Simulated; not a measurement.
## What other settings do to the phonons of (BaO)1(KF)2 [001] superlattice, started as rocksalt type

Which inputs matter for the phonons of (BaO)1(KF)2 [001] superlattice, started as rocksalt type, and which break the run?

Calculated with an electronic-structure code; DFT LDA, scalar-relativistic, plane waves, PAW.

This is a report of a sequence of runs, with most program output left out.

The structure was built from a prototype and need not be the compound's stable phase.

**1. Set-up**

The structure is tetragonal, space group I4/mmm (No. 139). Conventional cell: a = 3.728 Å, b = 3.728 Å, c = 15.904 Å, α = 90.00°, β = 90.00°, γ = 90.00°. Nearest to Ba lie 4 O at 2.64 Å and 2 F at 2.67 Å. Nearest to F lie 5 K at 2.59 to 2.64 Å and 1 Ba at 2.67 Å. Nearest to K lie 5 F at 2.59 to 2.64 Å and 1 O at 2.69 Å. Nearest to O lie 4 Ba at 2.64 Å and 2 K at 2.69 Å. Farther neighbours and most contacts between anions are not listed.

**2. Zone-centre response**

The cell comes from relaxations at this level that are not shown. The zone centre is the only wavevector solved here; it holds the modes that light can see, as far as symmetry allows. The response to a homogeneous field gives the Born charges and the dielectric tensor, and its change with displacement the Raman tensors.

input.yaml reads:

```yaml
crystal:
  lattice:
    - [2.6362841363, 2.6362841363, 0.0]
    - [-2.6362841363, 2.6362841363, 0.0]
    - [2.6362841363, 0.0, 7.9520778855]
  atoms:
    - { symbol: Ba, position: [0.0, 0.0, 0.0] }
    - { symbol: F, position: [0.832047166, 0.167952834, 0.3359056679] }
    - { symbol: F, position: [0.167952834, 0.832047166, 0.6640943321] }
    - { symbol: K, position: [0.3309566735, 0.6690433265, 0.338086653] }
    - { symbol: K, position: [0.6690433265, 0.3309566735, 0.661913347] }
    - { symbol: O, position: [0.5, 0.5, 0.0] }
kpoints:
  mp_grid: { grid: [8, 8, 8] }
hamiltonian:
  xc: lda
scf:
  occupations: { method: fixed }
output:
  eigenvalues: true
phonons:
  method: dfpt
  dielectric: true
  rigid_motions: translations
  raman: true
```

Started as:

```console
dft run input.yaml --threads 8 --pin off --max-ram 14336MiB --backend cpu --events-out ev --progress --plain --runs-dir out
```

The job ended after 3.5 min (8 threads of AMD EPYC 9R45, shared host; peak memory 4.1 GiB; 26 min of CPU time).

This step gave:

| Property | Result |
| --- | --- |
| gap on the k-mesh | 2.308 eV |
| volume per atom | 18.42 Å³ |
| sum-rule residual before enforcement | 3.60e-5 eV/Å² |
| miss of the charge sum rule | 0.004271 e |
| estimated error of the dielectric tensor | 0.008163 |
| estimated error of the Born charges | 0.01186 e |
| point group | 4/mmm |
| highest optical mode at the zone centre (no LO-TO term) | 266.7 cm⁻¹ |
| lowest optical zone-centre mode | 73.6 cm⁻¹ |
| mean high-frequency dielectric constant | 2.802 |
| largest Born charge (third of the trace) | 2.613 e |
| mean static dielectric constant | 13.95 |
| top of the zone-centre spectrum with the field | 393.4 cm⁻¹ |

Without the LO-TO term. Patterns of degenerate modes are one choice out of their space. The modes at Γ (shares of kinetic energy by element, %):

```tsv
mode	frequency (cm⁻¹)	symmetry	Ba %	F %	K %	O %
1	0.0	acoustic	51	14	29	6
2	0.0	acoustic	51	14	29	6
3	0.0	acoustic	51	14	29	6
4	73.6	Eu	41	19	38	2
5	73.6	Eu	41	19	38	2
6	81.3	Eg	0	33	67	0
7	81.3	Eg	0	33	67	0
8	155.8	A2u	42	9	48	1
9	165.1	Eu	7	2	3	87
10	165.1	Eu	7	2	3	87
11	182.9	A1g	0	5	95	0
12	183.3	Eu	0	65	31	4
13	183.3	Eu	0	65	31	4
14	183.6	A2u	6	28	14	52
15	187.8	Eg	0	67	33	0
16	187.8	Eg	0	67	33	0
17	239.6	A2u	1	49	9	41
18	266.7	A1g	0	95	5	0
```

Displacements in mode 5 (73.6 cm⁻¹), the largest set to 1:
```
Ba1  0.07  0.78  0.00
F2  -0.09 -1.00  0.00
F3  -0.09 -1.00  0.00
K4  -0.08 -0.98  0.00
K5  -0.08 -0.98  0.00
O6   0.04  0.52  0.00
```

Displacements in mode 17 (239.6 cm⁻¹), the largest set to 1:
```
Ba1  0.00  0.00 -0.04
F2   0.00  0.00 -0.70
F3   0.00  0.00 -0.70
K4   0.00  0.00  0.22
K5   0.00  0.00  0.22
O6   0.00  0.00  1.00
```

Before it was imposed, the acoustic sum rule was missed by 3.6e-5 eV/Å² and the charge sum rule by 0.0043 e. Small misses are needed for a sound result but don't prove that mesh and cutoff are converged. The lowest optical mode is real, 73.6 cm⁻¹.

**3. Test: Raman by displacements**

The change under test: Raman by displacements. Against the base run the input also has a cap on SCF iterations.

Changes to input.yaml since step 2:

```diff
@@ -18,2 +18,3 @@
   occupations: { method: fixed }
+  max_iter: 90
 output:
@@ -21,5 +22,6 @@
 phonons:
-  method: dfpt
+  method: fd
   dielectric: true
   rigid_motions: translations
+  supercell: [1, 1, 1]
   raman: true
```

It took 0.02 s on 8 threads; peak memory 0.042 GiB.

The input was rejected at the start.

The program's message: “Error: invalid value for `phonons.raman`: set with method: fd — Raman tensors are formed of the response to a field inside a basis, which finite displacements do not solve; remove raman or use method: …”

The fault put into the input: Raman tensors asked of finite displacements.

**4. Test: no field response**

The change under test: no field response. Against the base run the input also has a 2×2×2 q mesh and no Raman tensors.

The program solved the field response by itself, so the dipole term is present after all.

input.yaml, the sections that differ from step 3:

```yaml
scf:
  occupations: { method: fixed }
phonons:
  method: dfpt
  qmesh: [2, 2, 2]
  temperatures: { t_max: 1000, t_step: 50 }
  qpath:
    path:
      - [[0.0, 0.0, 0.0], [0.5, 0.5, 0.0], [0.5, 0.5, 0.25], [0.5, 0.0, 0.5], [0.0, 0.0, 0.0], [0.0, 0.0, 0.5], [0.47252339, 0.0, 0.73626169]]
      - [[0.52747661, 0.0, 0.26373831], [0.0, 0.0, 0.0]]
      - [[0.5, 0.5, 0.0], [0.52747661, 0.47252339, 0.02747661]]
      - [[0.47252339, 0.47252339, 0.5], [0.0, 0.0, 0.5]]
    npoints: 10
# crystal, kpoints, hamiltonian, output: as in step 3
```

Run time: 4.9 min. Hardware: 8 threads; peak memory 3.5 GiB.

Numbers from this step:

```
sum-rule residual before enforcement                    : 3.12e-5 eV/Å²
miss of the charge sum rule                             : 1.01e-6 e
lowest frequency on the path                            : 0 cm⁻¹
highest frequency on the path or at a solved wavevector : 412.8 cm⁻¹
mean frequency                                          : 170.1 cm⁻¹
Debye temperature (second moment)                       : 344 K
logarithmic mean frequency                              : 154.2 cm⁻¹
largest Born charge (third of the trace)                : 2.614 e
top of the zone-centre spectrum with the field          : 393.5 cm⁻¹
lowest mode on the q mesh (acoustic modes at Γ apart)   : 32.6 cm⁻¹
zero-point energy per atom                              : 31.63 meV
heat capacity at 300 K                                  : 23.41 J/(mol atoms K)
vibrational entropy at 300 K                            : 33.27 J/(mol atoms K)
```

Frequencies (cm⁻¹) solved at each irreducible wavevector; negative means imaginary. Frequencies by wavevector, by row:

```tsv
q in reciprocal lattice units	star	mode 1	mode 2	mode 3	mode 4	mode 16	mode 17	mode 18
0 0 0	1	0	0	0	73.6	187.8	239.6	266.7
0 0 -0.5	1	32.6	32.6	57.8	57.8	212.8	315.5	325.2
0 -0.5 0	2	63.2	71.4	116.6	116.6	263.7	273.1	412.8
0 -0.5 -0.5	2	63.2	71.4	116.6	116.6	263.7	273.1	412.8
-0.5 -0.5 0	1	64.2	75.8	95.8	118.3	196.5	216.9	235.4
-0.5 -0.5 -0.5	1	64.2	75.8	95.8	118.3	196.5	216.9	235.4
```

Without the LO-TO term. Patterns of degenerate modes are one choice out of their space. The modes at Γ (shares of kinetic energy by element, %):

(Unchanged from step 2.)

With no field response the modes at Γ move by less than 0.1 cm⁻¹.

**5. Results**

| Property | Result |
| --- | --- |
| highest optical mode at the zone centre (no LO-TO term), base | 267 cm⁻¹ |
| lowest optical zone-centre mode, base | 73.6 cm⁻¹ |
| highest optical mode at the zone centre (no LO-TO term), no field response | 267 cm⁻¹ |
| lowest optical zone-centre mode, no field response | 73.6 cm⁻¹ |

What this shows: With Raman by displacements the run was refused at the start: Raman tensors asked of finite displacements. With no field response the modes at Γ move by less than 0.1 cm⁻¹. Spin-orbit coupling is left out, which can matter for the heavy elements here. The starting cell was built on a prototype and not taken from a measurement, so the phase need not exist. These are harmonic frequencies at zero temperature: anharmonic shifts, linewidths and thermal expansion are left out.

[Logs are printed without paths, hosts, clocks, repeated set-up lines and the standing remarks that a program may print on its own settings, such as how far it seeks lower states.]

[Hosts, paths, dates, database ids (printed as entryN), source tags and the programs' standing remarks are cut or masked in the printed files.]
